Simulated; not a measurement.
# Scatterers in a linear Se chain, part 5 of 5

Aim: how strongly do single defects scatter electrons in this chain?

DFT LDA, plane waves, PAW; relaxation of a chain's period (the session's first sound run).

So far, transmission at the energy nearest the Fermi level, one spin: step 5 (transmission between the leads, 15 atoms, defect Li placed at the side, top site) 0.165; step 7 (the open system, 14 atoms, defect one atom moved sideways, not relaxed) 2.97.

## 9. A varied input: total_charge = 1 and scf.algorithm = "density_mixing"

This step: DFT LDA, plane waves, PAW; transmission of a junction in a chain; changed: total_charge = 1, scf.algorithm = "density_mixing".

System of this step: linear Se chain, Li placed at the side, top site. The cell holds 15 atoms: 14 Se and 1 Li. Cell: a = 7.500 Å, b = 7.500 Å, c = 32.700 Å, α = 90.0°, β = 90.0°, γ = 90.0°. Regions: held atoms, 8 atoms (8 Se); free atoms, 7 atoms (6 Se and 1 Li). Vacuum lies along a and b. The structure's axis is c. The cell carries charge +1.

The atoms of the transmission run (Li placed at the side, top site) are kept and the input is varied, to see whether the result depends on it.

input.yaml

```yaml
crystal:
  lattice:
    - [7.5, 0.0, 0.0]
    - [0.0, 7.5, 0.0]
    - [0.0, 0.0, 32.7001899415]
  atoms:
    - { symbol: Se, position: [0.5, 0.5, 0.0] }
    - { symbol: Se, position: [0.5, 0.5, 0.071428571] }
    - { symbol: Se, position: [0.5, 0.5, 0.142857143] }
    - { symbol: Se, position: [0.5, 0.5, 0.214285714] }
    - { symbol: Se, position: [0.5, 0.5729598829, 0.2848360474] }
    - { symbol: Se, position: [0.5, 0.3142393941, 0.3264967527] }
    - { symbol: Se, position: [0.5, 0.332593577, 0.3956402421] }
    - { symbol: Se, position: [0.5, 0.3315964774, 0.5393060097] }
    - { symbol: Se, position: [0.5, 0.535384802, 0.5909190114] }
    - { symbol: Se, position: [0.5, 0.3549217369, 0.6508961737] }
    - { symbol: Se, position: [0.5, 0.5, 0.714285714] }
    - { symbol: Se, position: [0.5, 0.5, 0.785714286] }
    - { symbol: Se, position: [0.5, 0.5, 0.857142857] }
    - { symbol: Se, position: [0.5, 0.5, 0.928571429] }
    - { symbol: Li, position: [0.5, 0.4610756959, 0.4679240848] }
kpoints:
  mp_grid: { grid: [1, 1, 4] }
scf:
  occupations: { method: fermi_dirac, width: 0.05 }
  algorithm: density_mixing
hamiltonian:
  xc: lda
output:
  transmission:
    e_range: [-2, 2]
    de: 0.035
    kmesh: [1, 1]
    reduced_basis: true
    leads: [[13, 0]]
  dos: { projected: true, e_range: [-4, 3] }
  write_potential: true
  write_density: true
  volumetric_format: npy
total_charge: 1
```

Command:

```sh
$ dft run input.yaml --threads 4 --pin off --max-ram 8192MiB --backend cpu --events-out ev --progress --plain --runs-dir out
```

Numbers of over 12 decimals in the logs are rounded to 6 here.

Log:

```text
[...]
Crystal: 15 atoms, lattice volume = 1839.386 Å³
Basis set: ecut = 420 eV, 35973 PW (Γ)
Bands: 136, of which v1, the nominal top of the filled ones, is band 113 counted from 1 (112 counted from 0)
Symmetry: 2 space group operations
[...]
k-points: 3 of 4 (time reversal used)
[...]
SCF iter   1: F=—  HF=-75555.833095 eV  |F-HF|=—  |Δ(HF+E_count)|=         —  Δρ=8.71e-3  dr2=1.00e1  ethr=1.77e-3  ⟨swp⟩=6.0  Hψ=1548  notcnv=0  defer=27
[...]
SCF iter  13: F=-75554.843199 eV  HF=-75554.843199 eV  |F-HF|=4.65e-8  |Δ(HF+E_count)|=   2.19e-8  Δρ=9.46e-7  dr2=5.54e-8  ethr=4.42e-11  ⟨swp⟩=13.3  Hψ=1439  notcnv=0
SCF 1 converged in 13 iterations: F = -75554.843199 eV  dr2 = 5.54e-8
[...]
transmission: 41 of 246 steps passed
transmission: 82 of 246 steps passed
[...]
transmission: 246 of 246 steps passed
[...]
Second SCF, for the conductance: iteration 1, dr2 1.104e-1 eV
Second SCF, for the conductance: iteration 2, dr2 4.518e-2 eV
Second SCF, for the conductance: iteration 3, dr2 6.799e-3 eV
Second SCF, for the conductance: iteration 4, dr2 4.591e-4 eV
Second SCF, for the conductance: iteration 5, dr2 5.000e-5 eV
Second SCF, for the conductance: iteration 6, dr2 1.278e-5 eV
Second SCF, for the conductance: iteration 7, dr2 2.582e-6 eV
Second SCF, for the conductance: iteration 8, dr2 9.145e-7 eV
Second SCF, for the conductance: iteration 9, dr2 2.576e-7 eV
Second SCF, for the conductance: iteration 10, dr2 5.346e-8 eV
transmission: 41 of 246 steps passed
transmission: 82 of 246 steps passed
[...]
transmission: 246 of 246 steps passed
SCF converged after 13 iterations
Free energy (F): -75554.843199 eV
[...]
Internal energy: -75554.743556 eV  (E = F + TS)
E sigma→0 (E₀):  -75554.793378 eV
Entropy (-TS):   -0.099644 eV (-6.643 meV/atom)
Fermi energy:    -3.128506 eV
[...]
--- Band table (eV) ---
  k-point 0: bands = [... 109 lower, -4.0366, -3.6007, -3.5092, -3.2443, -3.0431, -2.9126, -2.6382, -2.5870, ... 19 higher]
  k-point 1: bands = [... 109 lower, -4.0229, -3.5881, -3.5367, -3.2089, -3.0445, -2.9344, -2.6935, -2.5803, ... 19 higher]
  k-point 2: bands = [... 109 lower, -4.0087, -3.5743, -3.5615, -3.1728, -3.0463, -2.9600, -2.7427, -2.5739, ... 19 higher]
--- Transmission ---
  basis      : 497 plane waves across, 41 finite elements along
  points     : 1, standing for a mesh of 1 x 1
  filling    : by a second SCF (10 iterations) under fermi_dirac of width 0.025852 eV on a mesh of 1 x 1 x 9, whose Fermi level is -3.126463 eV
[...]
filled         : 78.8 meV over the level at which it is neutral
    channels       : 3.000000e0 a spin
[...]
junction   : crystal 0 to crystal 0, -0.47 to 29.89 Å
    transmission   : 1.890808e-1 a spin
[...]
conductance    : 2.4968e13 S/m² at 300 K (2.4889e13 on every other energy)
[...]
resistance     : 3.7631e-2 Ω µm² beyond half of each lead's own
```

Wall time 2.1 min (4 threads of Arm Neoverse V1, shared host); peak memory 4.6 GiB.

This step gave:

| Item | Value |
| --- | --- |
| energy at zero smearing | -75554.7934 eV |
| transmission at the energy nearest the Fermi level, one spin | 0.1891 |
| step of the lead's Hamiltonian | 56.8 meV |
| conductance of the junction | 0.1813 G₀ |

Transmission, one spin against energy, zero at the Fermi level:

```
energy (eV)  transmission, one spin
     -2.000                 0.00309
     -1.895                 0.00330
     -1.790                 0.00360
     -1.685                 0.00416
     -1.615                 0.00489
     -1.510                 0.00633
     -1.405                 0.00634
     -1.300                 0.00623
     -1.195                 0.00487
     -1.090                 0.00808
     -0.985                 0.00874
     -0.915                 0.00950
     -0.810                  0.0113
     -0.705                  0.0141
     -0.600                  0.0190
     -0.495                  0.0275
     -0.390                  0.0435
     -0.285                  0.0736
     -0.215                   0.106
     -0.110                   0.165
     -0.005                   0.189
      0.100                   0.144
      0.205                  0.0846
      0.310                  0.0516
      0.415                  0.0396
      0.485                  0.0377
      0.590                  0.0392
      0.695                  0.0438
      0.800                  0.0504
      0.905                  0.0586
      1.010                  0.0667
      1.115                  0.0905
      1.185                   0.117
      1.290                   0.171
      1.395                   0.244
      1.500                   0.316
      1.605                   0.350
      1.710                   0.336
      1.815                   0.299
      1.885                   0.274
```

Open channels of the lead, one spin against energy, zero at the Fermi level:

```
energy (eV)  open channels of the lead, one spin
     -2.000                                    3
     -1.895                                    3
     -1.790                                    3
     -1.685                                    3
     -1.615                                    3
     -1.510                                    3
     -1.405                                    3
     -1.300                                    3
     -1.195                                    1
     -1.090                                    3
     -0.985                                    3
     -0.915                                    3
     -0.810                                    3
     -0.705                                    3
     -0.600                                    3
     -0.495                                    3
     -0.390                                    3
     -0.285                                    3
     -0.215                                    3
     -0.110                                    3
     -0.005                                    3
      0.100                                    3
      0.205                                    3
      0.310                                    3
      0.415                                    3
      0.485                                    3
      0.590                                    3
      0.695                                    3
      0.800                                    3
      0.905                                    3
      1.010                                    3
      1.115                                    1
      1.185                                    1
      1.290                                    1
      1.395                                    1
      1.500                                    1
      1.605                                    1
      1.710                                    1
      1.815                                    1
      1.885                                    1
```

It took 2.1 min against 54 s for the run it varies, and the conductance is 0.181 G₀ against 0.160 G₀.

The two runs compared:

```
                                                    quantity  this run  the run it varies  difference
transmission at the energy nearest the Fermi level, one spin   0.18908            0.16522      0.0239
                            conductance of the junction (G₀)   0.18126            0.16041      0.0209
```

The two runs differ clearly in the transmission at the energy nearest the Fermi level, one spin: 0.189 against 0.165.

## 10. Results

```yaml
conductance_of_the_perfect_wire: 3.00 G₀
conductance_li_placed_at_the_side_top_site: 0.160 G₀
thermopower_li_placed_at_the_side_top_site: 30.1 μV/K
conductance_one_atom_moved_sideways_not_relaxed: 2.97 G₀
thermopower_one_atom_moved_sideways_not_relaxed: 0.105 μV/K
```

**Reading.** The lowest conductance comes with Li placed at the side, top site (0.160 G₀) and the highest with one atom moved sideways, not relaxed (2.97 G₀). With Li placed at the side, top site, 5 % of the conductance of that run's own lead (3.00 G₀) is left, so it blocks most of the current. With one atom moved sideways, not relaxed, 99 % of the conductance of that run's own lead (3.00 G₀) is left, so it scatters little at the Fermi level. Transport is coherent and elastic here: the atoms are frozen, so scattering by vibrations plays no part. With Li placed at the side, top site several atoms of the wire itself moved far in the relaxation, so the changed stretch between the held leads may scatter as well as the defect. Adsorbates are named by the site where they were placed; the distances after each relaxation show where they ended. The free region is short: held atoms still bear up to 1.2 eV/Å after a relaxation, and in that cell it isn't centred on the defect. In 1 run the program finds the step of the lead's Hamiltonian too large, so longer leads may change the transmission. One term of the program's error estimate for a conductance, of a junction or of the perfect wire, reaches 26 % in this session. The adsorbed Li moved by 2.9 Å in the relaxation, so the site named is where it was put. A cell with an odd number of electrons ran without spin; a level of the scatterer near the Fermi level could split if spin were allowed. The lead's cell of one atom keeps the chain straight and evenly spaced; a zigzag or dimerised form may lie lower.

[Logs are printed without paths, hosts, clocks, repeated set-up lines and the standing remarks that a program may print on its own settings, such as how far it seeks lower states.]

[Hosts, paths, dates, database ids (printed as entryN), source tags and the programs' standing remarks are cut or masked in the printed files.]
